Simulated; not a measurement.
# A GaN/AlN heterostructure: alignment and tunnelling, part 3 of 5

Wanted: offsets, T(E) and decay with thickness for GaN/AlN. The lead is GaN zinc blende(111) and the layer set into it AlN zinc blende(111), on a common net of side 3.164 Å (-1.7 % and +1.7 % against typed lattice constants near PBE's). Layer spacings come from each crystal relaxed along the normal on that net, and the joins take bond lengths estimated from both crystals. The first steps treat the bulk crystals alone. r2SCAN has lattice constants of its own, so the true strain differs. A measured valence offset exists (0.60 eV, GaN higher) and is compared at the end.

r2SCAN DFT, plane waves, PAW files (the session's first sound run).

So far, slowest decay in the lead, at its filling level (Å⁻¹): step 6 (T(E) of the stack, stack GaN 14 / AlN 2, barrier thickness …) 0.152.

### Step 7. T(E) of the stack, stack GaN 14 / AlN 4, barrier thickness 5.03 Å

Level of this step: r2SCAN DFT, plane waves, PAW files; ballistic transmission by layer matching, the first crystal as both leads.

System of this step: GaN (14) / AlN (4). The cell holds 18 atoms: 9 N, 7 Ga and 2 Al. Cell: a = 3.164 Å, b = 3.164 Å, c = 23.225 Å, α = 90.0°, β = 90.0°, γ = 120.0°. Regions: 0: GaN, 14 atoms (7 N and 7 Ga); 1: AlN, 4 atoms (2 N and 2 Al). The structure's axis is c.

A thicker layer on the same net, with the same lead.

Input file input.yaml:

```yaml
crystal:
  lattice:
    - [3.164, 0.0, 0.0]
    - [-1.582, 2.7401043776, 0.0]
    - [0.0, 0.0, 23.2247080813]
  atoms:
    - { symbol: "N", position: [0.0, 0.0, 0.0] }
    - { symbol: Ga, position: [0.3333333333, 0.6666666667, 0.0282593351] }
    - { symbol: "N", position: [0.3333333333, 0.6666666667, 0.1120644426] }
    - { symbol: Ga, position: [0.6666666667, 0.3333333333, 0.1403237777] }
    - { symbol: "N", position: [0.6666666667, 0.3333333333, 0.2241288852] }
    - { symbol: Ga, position: [0.0, 0.0, 0.2523882204] }
    - { symbol: "N", position: [0.0, 0.0, 0.3361933278] }
    - { symbol: Ga, position: [0.3333333333, 0.6666666667, 0.364452663] }
    - { symbol: "N", position: [0.3333333333, 0.6666666667, 0.4482577704] }
    - { symbol: Ga, position: [0.6666666667, 0.3333333333, 0.4765171056] }
    - { symbol: "N", position: [0.6666666667, 0.3333333333, 0.560322213] }
    - { symbol: Ga, position: [0.0, 0.0, 0.5885815482] }
    - { symbol: "N", position: [0.0, 0.0, 0.6723866557] }
    - { symbol: Ga, position: [0.3333333333, 0.6666666667, 0.7006459908] }
    - { symbol: "N", position: [0.3333333333, 0.6666666667, 0.7835926175] }
    - { symbol: Al, position: [0.6666666667, 0.3333333333, 0.8097094983] }
    - { symbol: "N", position: [0.6666666667, 0.3333333333, 0.8913670684] }
    - { symbol: Al, position: [0.0, 0.0, 0.9174839492] }
kpoints:
  mp_grid: { grid: [12, 12, 1] }
scf:
  occupations: { method: fixed }
  max_iter: 120
hamiltonian:
  xc: r2scan
output:
  eigenvalues: true
  transmission:
    leads: [[6, 8]]
    kpoints: [[0.0, 0.0]]
    e_range: [-1.5, 4.2]
    de: 0.07
  write_potential: true
  write_density: true
  volumetric_format: npy
  elf: true
```

Launch:

```bash
$ dft run input.yaml --threads 4 --pin off --max-ram 16384MiB --backend cpu --events-out ev --progress --plain --runs-dir out
```

Numbers of over 12 decimals in the logs are rounded to 6 here.

Output:

```text
[...]
Crystal: 18 atoms, lattice volume = 201.351 Å³
Basis set: ecut = 500 eV, 5041 PW (Γ), exchange–correlation on 96×96×720 points (64 copies of the dense FFT grid, shifted against one another)
Bands: 89, of which v1, the nominal top of the filled ones, is band 71 counted from 1 (70 counted from 0)
Symmetry: 6 space group operations
[...]
k-points: 19 of 144 (time reversal used)
[...]
SCF iter   1: F=—  HF=-31091.039247 eV  |F-HF|=—  |Δ(HF+E_count)|=         —  Δρ=1.14e-2  dr2=1.40e-1  dr2_τ=9.64e-1  ethr=1.77e-3  ⟨swp⟩=4.5  Hψ=5842  notcnv=0  defer=289
[...]
SCF iter   8: F=-31091.391762 eV  HF=-31091.391762 eV  |F-HF|=3.99e-8  |Δ(HF+E_count)|=   6.07e-8  Δρ=5.89e-6  dr2=7.00e-8  dr2_τ=3.95e-9  ethr=7.04e-11  ⟨swp⟩=15.5  Hψ=7943  notcnv=0
SCF 1 converged in 8 iterations: F = -31091.391762 eV  dr2 = 7.00e-8
[...]
transmission: 4 of 32 steps passed
transmission: 12 of 32 steps passed
[...]
transmission: 32 of 32 steps passed
SCF converged after 8 iterations
Free energy (F): -31091.391762 eV
[...]
Internal energy: -31091.391762 eV  (E = F + TS)
E sigma→0 (E₀):  -31091.391762 eV
Fermi energy:    9.099339 eV
[...]
--- Band table (eV; the first three rows and the last of 19) ---
  k-point 0: bands = [... 67 lower, 8.9689, 8.9689, 9.0993, 9.0993, 11.5093, 12.3625, 12.6434, 13.6497, ... 14 higher]
  k-point 1: bands = [... 67 lower, 8.7107, 8.8957, 8.8977, 9.0325, 12.0633, 12.7350, 13.0136, 13.9691, ... 14 higher]
  k-point 2: bands = [... 67 lower, 8.4882, 8.6823, 8.7167, 8.8431, 13.0142, 13.4353, 13.7470, 14.4635, ... 14 higher]
  k-point 18: bands = [... 67 lower, 6.7986, 7.1566, 7.1574, 7.1762, 14.9257, 15.0906, 15.2694, 15.5987, ... 14 higher]
--- Transmission ---
  basis      : 85 plane waves across, 32 finite elements along
  points     : 1, as listed
[...]
channels       : 0.000000e0 a spin
[...]
slowest decay  : 0.1516 /Å at (0.0000, 0.0000)
  junction   : crystal 0 to crystal 0, 9.11 to 29.73 Å
    transmission   : 0.000000e0 a spin
[...]
```

Elapsed: 18 s, on 4 threads of Arm Neoverse V2, shared host; peak memory 1.2 GiB.

Numbers from this step:

| Quantity | Value |
| --- | --- |
| free energy | -31091.3918 eV |
| Fermi energy | 9.099 eV |
| gap on the k-mesh | 2.410 eV |
| potential step in the lower lead | 21.9 meV |

One spin. The transmission, mean over the listed wavevectors by energy, zero at the highest filled level on the SCF mesh:

energy (eV), transmission, mean over the listed wavevectors and a bar:
```
    -1.50      0.675 ##########################
    -1.29      0.646 #########################
    -1.08      0.618 ########################
    -0.94      0.601 #######################
    -0.73      0.576 ######################
    -0.52      0.521 ####################
    -0.31      0.431 #################
    -0.10      0.223 #########
    -0.03      0.061 ##
     0.04      0.000 
     0.25      0.000 
     0.46      0.000 
     0.67      0.000 
     0.88      0.000 
     1.02      0.000 
     1.23      0.000 
     1.44      0.000 
     1.65      0.000 
     1.79      0.000 
     2.00      0.000 
     2.21      0.000 
     2.42      0.229 #########
     2.63      0.366 ##############
     2.77      0.431 #################
     2.98      0.511 ####################
     3.19      0.578 #######################
     3.40      0.637 #########################
     3.61      0.685 ###########################
     3.75      0.712 ############################
     3.96      0.745 #############################
     4.17      0.768 ##############################
```

Electrostatic potential energy in the ca plane at fractional y = 0.000, with atoms of N and Ga and Al within 0.2 Å of it. With pseudopotentials it is smooth inside the atoms' cores, unlike the true potential.

Ten even steps from '0' (-33 eV) to '9' (13 eV), each cell a mean:
```
50049999999999974444671018999999999875775760
97689999999999986556898679999999999986556897
99888899988889999888999988899988889998888999
99877899987789999999999876789987789999999999
99877899987789999999999877899987789999999999
99888999998899998667999888999998889998767999
73269999999999985445784249999999999975665783
30039999999999974444660007999999999865886650
```
Columns run along c (16.0 Å, from fractional 0.31 to 1.00 of the cell; values clipped at the 3rd and 97th percentile), rows up along a (3.2 Å). Atoms in or near the plane, at fractional coordinates: N at (0.34, 0.00), Ga at (0.59, 0.00), N at (0.67, 0.00), Al at (0.92, 0.00).

ELF in the ca plane at fractional y = 0.000, with atoms of N and Ga and Al within 0.2 Å of it. It is the smooth field of the valence electrons, not physical close to the nuclei.

Values, 5 rows by 16 columns, each cell a mean:
```
0.68 0.61 0.06 0.11 0.07 0.16 0.10 0.43 0.67 0.46 0.07 0.15 0.10 0.20 0.16 0.76
0.46 0.30 0.24 0.43 0.16 0.38 0.33 0.21 0.48 0.23 0.40 0.63 0.23 0.64 0.35 0.38
0.16 0.19 0.36 0.53 0.19 0.50 0.49 0.09 0.18 0.19 0.56 0.78 0.28 0.68 0.41 0.12
0.63 0.42 0.17 0.33 0.14 0.29 0.25 0.30 0.65 0.31 0.28 0.48 0.19 0.55 0.28 0.56
0.56 0.62 0.05 0.06 0.05 0.15 0.08 0.44 0.53 0.49 0.04 0.08 0.07 0.10 0.16 0.75
```
Columns run along c (16.0 Å, from fractional 0.31 to 1.00 of the cell), rows up along a (3.2 Å). Atoms in or near the plane, at fractional coordinates: N at (0.34, 0.00), Ga at (0.59, 0.00), N at (0.67, 0.00), Al at (0.92, 0.00).

Valence density in the ca plane at fractional y = 0.000, with atoms of N and Ga and Al within 0.2 Å of it. It is the smooth field of the valence electrons, not physical close to the nuclei.

Ten steps, logarithmic in the rise over the least value, from '0' (0 e/Å³) to '9' (33 e/Å³), each cell a mean:
```
34431000000000014784234542000000000000000134
23321000000000011331112321000000000001000112
01111000111100011110001111000111100011100001
00111001122110011100000011101122100111100000
00111001122100011110000111000121100011100000
12211000011000011111011221000011000011100011
24431000000000012553123432000000000000000123
45542000000000014995234542100000000000000235
```
Columns run along c (16.0 Å, from fractional 0.31 to 1.00 of the cell), rows up along a (3.2 Å). Atoms in or near the plane, at fractional coordinates: N at (0.34, 0.00), Ga at (0.59, 0.00), N at (0.67, 0.00), Al at (0.92, 0.00).

At the listed wavevectors the lead's channels close after -0.03 eV and open again at +2.28 eV (grid energies). At +2.48 eV, 0.2 eV over the upper of these grid energies, the mean transmission is 0.28, and at -0.23 eV it is 0.37. In the worse lead the potential repeats within 22 meV, which the program lets pass.

### Step 8. Transmission through the layer, stack GaN 14 / AlN 6, barrier thickness 7.53 Å

System of this step: GaN (14) / AlN (6). The cell holds 20 atoms: 10 N, 7 Ga and 3 Al. Cell: a = 3.164 Å, b = 3.164 Å, c = 25.793 Å, α = 93.5°, β = 86.5°, γ = 120.0°. Regions: 0: GaN, 14 atoms (7 N and 7 Ga); 1: AlN, 6 atoms (3 N and 3 Al). The structure's axis is c.

A thicker layer on the same net, with the same lead.

Input file input.yaml:

```yaml
crystal:
  lattice:
    - [3.164, 0.0, 0.0]
    - [-1.582, 2.7401043776, 0.0]
    - [1.582, -0.9133681259, 25.7277382413]
  atoms:
    - { symbol: "N", position: [0.0, 0.0, 0.0] }
    - { symbol: Ga, position: [0.3248299973, 0.6751700027, 0.025510008] }
    - { symbol: "N", position: [0.2996127378, 0.7003872622, 0.1011617866] }
    - { symbol: Ga, position: [0.6244427351, 0.3755572649, 0.1266717946] }
    - { symbol: "N", position: [0.5992254756, 0.4007745244, 0.2023235732] }
    - { symbol: Ga, position: [-0.0759445271, 0.0759445271, 0.2278335813] }
    - { symbol: "N", position: [-0.1011617866, 0.1011617866, 0.3034853598] }
    - { symbol: Ga, position: [0.2236682107, 0.7763317893, 0.3289953679] }
    - { symbol: "N", position: [0.1984509512, 0.8015490488, 0.4046471464] }
    - { symbol: Ga, position: [0.5232809485, 0.4767190515, 0.4301571545] }
    - { symbol: "N", position: [0.498063689, 0.501936311, 0.505808933] }
    - { symbol: Ga, position: [-0.1771063137, 0.1771063137, 0.5313189411] }
    - { symbol: "N", position: [-0.2023235732, 0.2023235732, 0.6069707197] }
    - { symbol: Ga, position: [0.1225064241, 0.8774935759, 0.6324807277] }
    - { symbol: "N", position: [0.0975474845, 0.9024525155, 0.7073575464] }
    - { symbol: Al, position: [0.4230221541, 0.5769778459, 0.7309335377] }
    - { symbol: "N", position: [0.3984510963, 0.6015489037, 0.804646711] }
    - { symbol: Al, position: [-0.2760742341, 0.2760742341, 0.8282227023] }
    - { symbol: "N", position: [-0.3006452918, 0.3006452918, 0.9019358755] }
    - { symbol: Al, position: [0.0248293777, 0.9751706223, 0.9255118668] }
kpoints:
  mp_grid: { grid: [12, 12, 1] }
scf:
  occupations: { method: fixed }
  max_iter: 120
hamiltonian:
  xc: r2scan
output:
  eigenvalues: true
  transmission:
    leads: [[6, 8]]
    kpoints: [[0.0, 0.0]]
    e_range: [-1.5, 4.2]
    de: 0.07
  write_potential: true
  write_density: true
  volumetric_format: npy
```

Output:

```text
[...]
Crystal: 20 atoms, lattice volume = 223.052 Å³
Basis set: ecut = 500 eV, 5607 PW (Γ), exchange–correlation on 96×96×768 points (64 copies of the dense FFT grid, shifted against one another)
Bands: 95, of which v1, the nominal top of the filled ones, is band 75 counted from 1 (74 counted from 0)
Symmetry: 2 space group operations
k-points: 43 of 144 (time reversal used)
[...]
k-point 42: bands = [... 71 lower, 7.4879, 7.6817, 7.8195, 7.8838, 12.1950, 13.0054, 13.0597, 14.0916, ... 16 higher]
--- Transmission ---
  basis      : 85 plane waves across, 36 finite elements along
  points     : 1, as listed
[...]
channels       : 0.000000e0 a spin
[...]
slowest decay  : 0.1516 /Å at (0.0000, 0.0000)
  junction   : crystal 0 to crystal 0, 9.11 to 32.23 Å
    transmission   : 0.000000e0 a spin
[...]
[key lines of the parts left out:]
SCF converged after 8 iterations
Free energy (F): -32019.791469 eV
Fermi energy:    8.937098 eV
```

Run time: 45 s. Hardware: 4 threads; peak memory 1.6 GiB.

At the listed wavevectors the lead's channels close after -0.03 eV and open again at +2.28 eV (grid energies). At +2.48 eV, 0.2 eV over the upper of these grid energies, the mean transmission is 0.096, and at -0.23 eV it is 0.15. In the worse lead the potential repeats within 30 meV, which the program flags as too much for a lead, so a field runs through the lead, as a polar stacking gives, or the lead is short.

### Step 9. T(E) of the stack, stack GaN 14 / AlN 8, barrier thickness 10.03 Å

System of this step: GaN (14) / AlN (8). The cell holds 22 atoms: 11 N, 7 Ga and 4 Al. Its edges and angles: a = 3.164 Å, b = 3.164 Å, c = 28.290 Å, α = 86.8°, β = 93.2°, γ = 120.0°. Regions: 0: GaN, 14 atoms (7 N and 7 Ga); 1: AlN, 8 atoms (4 N and 4 Al). The structure's axis is c.

A thicker layer on the same net, with the same lead.

Input file input.yaml:

```yaml
crystal:
  lattice:
    - [3.164, 0.0, 0.0]
    - [-1.582, 2.7401043776, 0.0]
    - [-1.582, 0.9133681259, 28.2307684013]
  atoms:
    - { symbol: "N", position: [0.0, 0.0, 0.0] }
    - { symbol: Ga, position: [0.3410827364, 0.6589172636, 0.0232482092] }
    - { symbol: "N", position: [0.3640641531, 0.6359358469, 0.0921924593] }
    - { symbol: Ga, position: [0.7051468895, 0.2948531105, 0.1154406684] }
    - { symbol: "N", position: [0.7281283062, 0.2718716938, 0.1843849185] }
    - { symbol: Ga, position: [0.0692110426, -0.0692110426, 0.2076331277] }
    - { symbol: "N", position: [0.0921924593, -0.0921924593, 0.2765773778] }
    - { symbol: Ga, position: [0.4332751957, 0.5667248043, 0.299825587] }
    - { symbol: "N", position: [0.4562566124, 0.5437433876, 0.3687698371] }
    - { symbol: Ga, position: [0.7973393487, 0.2026606513, 0.3920180462] }
    - { symbol: "N", position: [0.8203207654, 0.1796792346, 0.4609622963] }
    - { symbol: Ga, position: [0.1614035018, -0.1614035018, 0.4842105055] }
    - { symbol: "N", position: [0.1843849185, -0.1843849185, 0.5531547556] }
    - { symbol: Ga, position: [0.5254676549, 0.4745323451, 0.5764029648] }
    - { symbol: "N", position: [0.5482136551, 0.4517863449, 0.6446409654] }
    - { symbol: Al, position: [0.888708878, 0.111291122, 0.666126634] }
    - { symbol: "N", position: [0.9111013872, 0.0888986128, 0.7333041617] }
    - { symbol: Al, position: [0.2515966101, -0.2515966101, 0.7547898302] }
    - { symbol: "N", position: [0.2739891193, -0.2739891193, 0.821967358] }
    - { symbol: Al, position: [0.6144843422, 0.3855156578, 0.8434530265] }
    - { symbol: "N", position: [0.6368768514, 0.3631231486, 0.9106305543] }
    - { symbol: Al, position: [0.9773720743, 0.0226279257, 0.9321162228] }
kpoints:
  mp_grid: { grid: [12, 12, 1] }
scf:
  occupations: { method: fixed }
  max_iter: 120
hamiltonian:
  xc: r2scan
output:
  eigenvalues: true
  transmission:
    leads: [[6, 8]]
    kpoints: [[0.0, 0.0]]
    e_range: [-1.5, 4.2]
    de: 0.07
  write_potential: true
  write_density: true
  volumetric_format: npy
```

Output:

```text
[...]
Crystal: 22 atoms, lattice volume = 244.752 Å³
Basis set: ecut = 500 eV, 6163 PW (Γ), exchange–correlation on 96×96×864 points (64 copies of the dense FFT grid, shifted against one another)
Bands: 101, of which v1, the nominal top of the filled ones, is band 79 counted from 1 (78 counted from 0)
Symmetry: 2 space group operations
k-points: 43 of 144 (time reversal used)
[...]
k-point 42: bands = [... 75 lower, 7.3925, 7.5583, 7.6347, 7.7455, 11.9403, 12.6907, 12.8129, 13.6915, ... 18 higher]
--- Transmission ---
  basis      : 85 plane waves across, 39 finite elements along
  points     : 1, as listed
[...]
channels       : 0.000000e0 a spin
[...]
slowest decay  : 0.1515 /Å at (0.0000, 0.0000)
  junction   : crystal 0 to crystal 0, 9.11 to 34.74 Å
    transmission   : 0.000000e0 a spin
[...]
[key lines of the parts left out:]
SCF converged after 8 iterations
Free energy (F): -32948.191211 eV
Fermi energy:    8.804721 eV
```

It took 56 s on 4 threads; peak memory 1.8 GiB.

One spin. Transmission, mean over the listed wavevectors against energy, zero at the highest filled level on the SCF mesh:

energy (eV), transmission, mean over the listed wavevectors and a bar:
```
    -1.50      0.703 ######################
    -1.29      0.517 ################
    -1.08      0.365 ###########
    -0.94      0.287 #########
    -0.73      0.197 ######
    -0.52      0.130 ####
    -0.31      0.076 ##
    -0.10      0.024 #
    -0.03      0.002 
     0.04      0.000 
     0.25      0.000 
     0.46      0.000 
     0.67      0.000 
     0.88      0.000 
     1.02      0.000 
     1.23      0.000 
     1.44      0.000 
     1.65      0.000 
     1.79      0.000 
     2.00      0.000 
     2.21      0.000 
     2.42      0.025 #
     2.63      0.051 ##
     2.77      0.073 ##
     2.98      0.119 ####
     3.19      0.193 ######
     3.40      0.307 ##########
     3.61      0.470 ###############
     3.75      0.601 ###################
     3.96      0.804 #########################
     4.17      0.955 ##############################
```

At the listed wavevectors the lead's channels close after -0.03 eV and open again at +2.28 eV (grid energies). At +2.48 eV, 0.2 eV over the upper of these grid energies, the mean transmission is 0.032, and at -0.23 eV it is 0.057. In the worse lead the potential repeats within 36 meV, which the program flags as too much for a lead, so a field runs through the lead, as a polar stacking gives, or the lead is short.

(Continued in part 4 of 5.)

[Logs are printed without paths, hosts, clocks, repeated set-up lines and the standing remarks that a program may print on its own settings, such as how far it seeks lower states.]

[Hosts, paths, dates, database ids (printed as entryN), source tags and the programs' standing remarks are cut or masked in the printed files.]
